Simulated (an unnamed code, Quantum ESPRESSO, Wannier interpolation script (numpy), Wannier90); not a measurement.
# 1T NiTe2 monolayer: intrinsic spin Hall effect, part 3 of 3

Aim: the intrinsic spin Hall conductivity of 1T NiTe2 monolayer and its change with filling.

Quantum ESPRESSO and Wannier90; PBE, plane waves, spinors with spin–orbit coupling; Wannier interpolation.

So far. Step 10 (Berry-phase sums): The model follows the run's bands within 1.5 eV of the Fermi energy to 50 meV r.m.s. and 163 meV at worst, inside the 50 and 400 meV that were set as limits. Step 10 (Berry-phase sums): On the meshes from coarse to fine the spin Hall component z:xy at 100 K reads 0.234, 0.251 and 0.261 (hbar/e) e²/h. The last step changes it by about 4 %.

### Step 11. Spin Hall conductivity by postw90

Level of this step: PBE plane-wave DFT on spinors with spin-orbit coupling, PseudoDojo norm-conserving fully relativistic potentials; Wannier interpolation, rigid bands, intrinsic parts (Wannier90).

postw90 gives one component by its own formula, as a check of size and sign.

w.win

```
(the same file with)
berry = true
berry_task = shc
shc_method = qiao
berry_kmesh = 48 48 1
shc_alpha = 1
shc_beta = 2
shc_gamma = 3
kubo_adpt_smr = false
kubo_smr_fixed_en_width = 0.1
fermi_energy_min = 0.4957
fermi_energy_max = 2.4957
fermi_energy_step = 0.1
```

Launch:

```console
OMP_NUM_THREADS=1 mpirun -n 4 postw90.x w > shc.out
```

Log:

```text
[excerpt: banners, tables of k-points and intermediate centres left out]
                                    SYSTEM
                                    ------
                              Lattice Vectors (Ang)
                    a_1     3.802590   0.000000   0.000000
                    a_2    -1.901295   3.293140   0.000000
                    a_3     0.000000   0.000000  16.020000
                   Unit Cell Volume:     200.60981  (Ang^3)
                        Reciprocal-Space Vectors (Ang^-1)
                    b_1     1.652344   0.953981  -0.000000
                    b_2     0.000000   1.907962   0.000000
                    b_3     0.000000  -0.000000   0.392209
 *----------------------------------------------------------------------------*
 |   Site       Fractional Coordinate          Cartesian Coordinate (Ang)     |
 +----------------------------------------------------------------------------+
 | ni   1   0.00000   0.00000   0.50000   |    0.00000   0.00000   8.01000    |
 | te   1   0.33333   0.66667   0.58412   |   -0.00000   2.19543   9.35760    |
 | te   2   0.66667   0.33333   0.41588   |    1.90130   1.09771   6.66240    |
 *----------------------------------------------------------------------------*
 *-------------------------------- POSTW90 -----------------------------------*
 |  Number of Wannier Functions               :                28             |
 |  Number of electrons per state             :                 1             |
 |  Scissor shift applied to conduction bands :             0.000             |
 |  Number of valence bands                   :       not defined             |
 |  Fermi energy     :      21 steps from    0.496 to    2.496 eV             |
 |  Output verbosity (1=low, 5=high)          :                 1             |
[... cut ...]
 | Completeness relation is fully satisfied [Eq. (B1), PRB 56, 12847 (1997)]  |
 +----------------------------------------------------------------------------+
 |                  b_k Vectors (Ang^-1) and Weights (Ang^2)                  |
 |                  ----------------------------------------                  |
 |            No.         b_k(x)      b_k(y)      b_k(z)        w_b           |
 |            ---        --------------------------------     --------        |
 +----------------------------------------------------------------------------+
 |                           b_k Directions (Ang^-1)                          |
 |                           -----------------------                          |
 |            No.           x           y           z                         |
 |            ---        --------------------------------                     |
 +----------------------------------------------------------------------------+
 Reading restart information from file w.chk :
 written on   at 22:56:34 ... done
 Reading overlaps from w.mmn in get_AA_R
 Computed and read Wannier centres different. This can happen for guiding_centres=T
 Reading spin matrices from w.spn in get_SS_R : Created
 Reading spin matrices from w.spn in get_SHC_R : Created
 Reading overlaps from w.mmn in get_SHC_R
 Properties calculated in module  b e r r y
   * Spin Hall Conductivity
     Qiao's SHC (Phys.Rev.B 98.214402)
     Fermi energy scan
 Calculation started
   k-points       wall      diff
 Interpolation grid: 48 48 1
 Using fixed smearing
       fixed smearing width    0.100 eV
 Output data files related to Spin Hall conductivity:
   * w-shc-fermiscan.dat
 All done: postw90 exiting
```

Hardware: 4 MPI ranks of Intel Xeon Platinum 8259CL at 2.50GHz (Skylake/Cascade Lake), shared host.

T = 0 K, mesh [48, 48, 1]. The spin Hall conductivity, z:xy by shift of the Fermi energy, zero at the Fermi energy typed for the model:

```
shift of the Fermi energy (eV)  spin Hall conductivity, z:xy ((hbar/e) e²/h)
                        -1.000                                         0.687
                        -0.900                                         0.771
                        -0.800                                         0.757
                        -0.700                                         0.828
                        -0.600                                         0.996
                        -0.500                                          1.11
                        -0.400                                         0.979
                        -0.300                                         0.644
                        -0.200                                         0.315
                        -0.100                                         0.171
                         0.000                                          0.02
                         0.100                                         0.245
                         0.200                                         0.669
                         0.300                                         0.574
                         0.400                                         0.314
                         0.500                                         0.415
                         0.600                                          1.05
                         0.700                                          1.53
                         0.800                                          1.13
                         0.900                                          1.03
                         1.000                                          1.02
```

The scan is centred on the Fermi energy typed for the model. At zero temperature and on this coarse mesh it is a rough check: at zero shift it gives 0.020 against 0.261 from the script's dense sum, whose Fermi energy is moved by -53 meV.

### Step 12. By hand

The log gives 63.2 (ħ/e) × S/cm for a cell 16.02 Å high. A sheet's conductance is that value times the height: 63.2 S/cm × 16.02×10⁻⁸ cm = 1.012×10⁻⁵ S. One quantum is e²/h = 3.874×10⁻⁵ S, so the sheet carries 0.261 (ħ/e) × e²/h, whatever the vacuum.

### Step 13. Outcome

```yaml
spin_hall_conductivity_z_xy_spin_current_field_at_100_k: 0.261 (hbar/e) e²/h
wannier_functions: 28, miss along the path 50 meV r.m.s. near the Fermi energy
```

In words: The spin Hall conductivity z:xy is 0.261 (hbar/e) e²/h. Within ±1.0 eV this spin Hall component is largest in size, about 2.0, with the Fermi energy shifted by 0.75 eV; away from zero shift the mesh wasn't checked. Only the intrinsic part is computed; wherever there are carriers, scattering adds side-jump and skew parts of either sign.

[Logs and program files are shortened in this print: banners, set-up blocks, solver, clock and traceback lines can be left out without a mark of their own.]

[Logs are printed without paths, hosts, clocks, repeated set-up lines and the standing remarks that a program may print on its own settings, such as how far it seeks lower states.]

[Hosts, paths, dates, database ids (printed as entryN), source tags and the programs' standing remarks are cut or masked in the printed files.]

[Where a cell is said to come from a database of computed structures, the database is the Materials Project.]

[Lattice constants of own cells that a recipe calls measured were typed without a cited source.]

[This study's Quantum ESPRESSO runs used version 7.5.]
